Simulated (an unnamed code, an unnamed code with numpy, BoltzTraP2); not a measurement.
# K3OF (invented, antiperovskite type): band edges, effective masses and transport, part 2 of 2

How do electrons and holes move in K3OF (invented, antiperovskite type)? Find the band edges, their curvature and the transport coefficients against doping.

unnamed code; DFT PBEsol, scalar-relativistic, plane waves, PAW.

So far, gap on the ground-state mesh (eV): step 2 (a first look on a coarse mesh) 0.897; step 3 (relaxation) 0.935; step 6 (band mesh and path) 0.936; step 7 (curvature at the band edges) 0.936. Also hole density-of-states mass at 300 K (m_e): step 8 (Boltzmann transport at constant relaxation time) 5.38.

## (9) BoltzTraP2

BoltzTraP2 reads the same dense bands, as an independent check.

This step: DFT PBEsol, scalar-relativistic, plane waves, PAW; rigid bands, constant relaxation time (BoltzTraP2 26.3.1).

On the command line:

```sh
$ btp2 -vv -n 4 interpolate -m 5 -e -0.1 -E 0.1 boltztrap.boltztrap
$ btp2 -vv -n 4 integrate interpolation.bt2 300:801:250
```

It took 3.4 s on 4 threads of Intel Xeon Platinum 8488C (Sapphire Rapids), shared host; peak memory 0.56 GiB; 3.6 s of CPU time.

Resolved: 1.6 or more steps of the interpolation mesh to the thermal or Fermi wavevector, and some 400 points in the thermal shell; interpolated between the rows of .condtens and .halltens to the stated doping; x, y and z agree. Transport, by row:

| T (K) | doping (cm^-3, + holes) | mu - E_VBM (eV) | S x (uV/K) | sigma/tau x (1/(Ω m s)) | kappa_e/tau x (W/(m K s)) | R_H xyz, B along z (cm³/C) | resolved by the mesh |
| --- | --- | --- | --- | --- | --- | --- | --- |
| 300 | -1.00e21 | 1.548 | -20.9 | 4.35e19 | 2.87e14 | -0.00601 | yes |
| 300 | -3.00e20 | 1.234 | -40.1 | 1.41e19 | 9.97e13 | -0.0205 | no |
| 300 | -1.00e20 | 1.082 | -63.7 | 4.90e18 | 3.37e13 | -0.064 | no |
| 300 | -3.00e19 | 0.9967 | -129.4 | 1.66e18 | 9.76e12 | -0.202 | no |
| 300 | -1.00e19 | 0.9509 | -211.4 | 5.77e17 | 3.11e12 | -0.595 | no |
| 300 | -1.00e18 | 0.8826 | -404.9 | 5.79e16 | 2.97e11 | -6.01 | no |
| 300 | 1.00e18 | 0.1494 | 720.4 | 1.64e16 | 1.08e11 | 2.99 | yes |
| 300 | 1.00e19 | 0.0896 | 522.5 | 1.64e17 | 1.08e12 | 0.298 | yes |
| 300 | 3.00e19 | 0.0605 | 428.7 | 4.92e17 | 3.25e12 | 0.0983 | yes |
| 300 | 1.00e20 | 0.0274 | 327.9 | 1.64e18 | 1.09e13 | 0.0285 | yes |
| 300 | 3.00e20 | -0.0066 | 241.8 | 4.91e18 | 3.29e13 | 0.00866 | yes |
| 300 | 1.00e21 | -0.0531 | 161.6 | 1.61e19 | 1.06e14 | 0.002 | yes |
| 550 | -1.00e21 | 1.545 | -32.6 | 4.18e19 | 5.41e14 | -0.00622 | yes |
| 550 | -3.00e20 | 1.227 | -68.9 | 1.39e19 | 1.73e14 | -0.0207 | yes |
| 550 | -1.00e20 | 1.071 | -117.8 | 4.84e18 | 5.84e13 | -0.0637 | no |
| 550 | -3.00e19 | 0.9704 | -197.6 | 1.56e18 | 1.67e13 | -0.207 | yes |
| 550 | -1.00e19 | 0.9052 | -285.2 | 5.32e17 | 5.41e12 | -0.617 | yes |
| 550 | -1.00e18 | 0.7899 | -480.6 | 5.38e16 | 5.33e11 | -6.15 | yes |
| 550 | 1.00e18 | 0.3232 | 814.3 | 1.57e16 | 1.58e11 | 1.98 | yes |
| 550 | 1.00e19 | 0.2139 | 616.5 | 1.57e17 | 1.52e12 | 0.198 | yes |
| 550 | 3.00e19 | 0.1615 | 522.1 | 4.70e17 | 4.56e12 | 0.0657 | yes |
| 550 | 1.00e20 | 0.1034 | 419.2 | 1.56e18 | 1.52e13 | 0.0194 | yes |
| 550 | 3.00e20 | 0.0482 | 326.8 | 4.67e18 | 4.50e13 | 0.00621 | yes |
| 550 | 1.00e21 | -0.0188 | 229.7 | 1.54e19 | 1.46e14 | 0.00165 | yes |
| 800 | -1.00e21 | 1.539 | -46.4 | 4.14e19 | 7.68e14 | -0.00625 | yes |
| 800 | -3.00e20 | 1.216 | -95.5 | 1.38e19 | 2.38e14 | -0.0208 | yes |
| 800 | -1.00e20 | 1.05 | -158.8 | 4.79e18 | 7.97e13 | -0.0632 | yes |
| 800 | -3.00e19 | 0.9314 | -246.8 | 1.49e18 | 2.35e13 | -0.209 | yes |
| 800 | -1.00e19 | 0.8449 | -336.3 | 5.06e17 | 7.97e12 | -0.625 | yes |
| 800 | -1.00e18 | 0.6867 | -491.4 | 5.63e16 | 3.27e12 | -5.51 | yes |
| 800 | 1.00e18 | 0.508 | 519.9 | 2.05e16 | 6.98e12 | -2.26 | yes |
| 800 | 1.00e19 | 0.3546 | 651.7 | 1.51e17 | 2.62e12 | 0.144 | yes |
| 800 | 3.00e19 | 0.2787 | 561.5 | 4.50e17 | 5.38e12 | 0.0502 | yes |
| 800 | 1.00e20 | 0.1948 | 458.5 | 1.50e18 | 1.69e13 | 0.015 | yes |
| 800 | 3.00e20 | 0.1167 | 364.5 | 4.48e18 | 5.04e13 | 0.00488 | yes |
| 800 | 1.00e21 | 0.0253 | 262.7 | 1.48e19 | 1.66e14 | 0.00135 | yes |

Where its mesh resolves the carriers it lies within 6 µV/K of the own sums, in the mean over directions.

## (10) Transport again, with the gap or the interpolation changed

Another number of star functions tests whether the interpolation has settled.

This step: DFT PBEsol, scalar-relativistic, plane waves, PAW (unnamed code with numpy post-processing).

Numbers from this step:

| Quantity | Value |
| --- | --- |
| hole density-of-states mass at 300 K | 5.39 m_e, all valleys |
| electron density-of-states mass at 300 K | 0.483 m_e, all valleys; rough where light |

Mean of the diagonal. Seebeck coefficient against n-type doping:

| n-type doping (cm^-3) | 300 K (μV/K) | 600 K (μV/K) | 900 K (μV/K) |
| --- | --- | --- | --- |
| 1.0e17 | -596 | -669 | -266 |
| 1.0e18 | -399 | -494 | -406 |
| 3.0e18 | -306 | -400 | -428 |
| 1.0e19 | -209 | -299 | -352 |
| 3.0e19 | - | -211 | -264 |
| 1.0e20 | -69.8 | -128 | -173 |
| 3.0e20 | -38.3 | -73.1 | -104 |
| 1.0e21 | -19.2 | -35 | -52.2 |

Mean of the diagonal. Seebeck coefficient against p-type doping:

| p-type doping (cm^-3) | 300 K (μV/K) | 600 K (μV/K) | 900 K (μV/K) |
| --- | --- | --- | --- |
| 1.0e17 | 925 | 815 | -209 |
| 1.0e18 | 726 | 823 | 113 |
| 3.0e18 | 632 | 730 | 529 |
| 1.0e19 | 528 | 627 | 638 |
| 3.0e19 | 434 | 532 | 568 |
| 1.0e20 | 332 | 429 | 467 |
| 3.0e20 | 244 | 336 | 373 |
| 1.0e21 | 160 | 237 | 270 |

The hot, lightly doped rows show conduction by both carriers. Its onset is set by the gap, which a semilocal level does not get right.

Settings: bands on 10×10×10 points, 104 star functions (1 a point), sums on 40×40×40; no shift of the gap.

For p-type 1e18 cm⁻³ at 900 K the Seebeck coefficient goes from 110 to 113 µV/K.

## (11) Results

* gap: 0.936 eV, direct
* valence-band maximum: Γ
* conduction-band minimum: Γ
* electron masses (mₑ): 0.478, 0.478, 0.478
* hole masses along [100], from the top branch down (mₑ): 4.86, 4.86, 0.475
* hole masses along [111], from the top branch down (mₑ): 1.48, 1.48, 0.862
* Seebeck coefficient at 300 K, n-type 1e19 cm⁻³ (x, y, z): -210, -210, -210 µV/K
* Seebeck coefficient at 300 K, p-type 1e19 cm⁻³ (x, y, z): 527, 527, 527 µV/K

What this shows: K3OF (invented, antiperovskite type) has a direct gap of 0.94 eV at this level, from Γ to Γ, with conductivity masses of 0.48 mₑ (from the curvature) for electrons and 1.7 mₑ (thermal average) for holes. The conduction valley is nearly isotropic. The valence top is 3-fold degenerate, so holes have several branches whose masses depend on direction. At 1e20 cm⁻³ and 300 K the power factor over τ is larger for holes, by a factor of 7.4; equal relaxation times are assumed, which favours heavy bands. At low doping and high temperature, carriers excited across this gap cut the Seebeck coefficient and raise the Lorenz number. BoltzTraP2 and the finer own interpolation differ by 4 µV/K in the median over 7 shared points, 5 at most. Between 1e17 and 1e18 cm⁻³ the Seebeck coefficient of holes falls by 198 µV/K, the (k/e) ln 10 = 198 µV/K a decade of a non-degenerate gas. Semilocal functionals usually give gaps that are too small, and light masses that are too light along with them. The structure was built on a prototype and is not known to exist; its stability against other structures was not tested. A zone-centre mode is imaginary: this structure is unstable and would distort. Without spin–orbit coupling the valence top is threefold; the coupling would split off one band and change the heavy-hole masses. Heavy hole masses rest on level differences of a few meV, which the changing plane-wave count disturbs at this cutoff; they can be off by a quarter.

[Launcher and loader lines and one remark on files are left out of these logs.]

[Logs are printed without paths, hosts, clocks, repeated set-up lines and the standing remarks that a program may print on its own settings, such as how far it seeks lower states.]

[Hosts, paths, dates, database ids (printed as entryN), source tags and the programs' standing remarks are cut or masked in the printed files.]
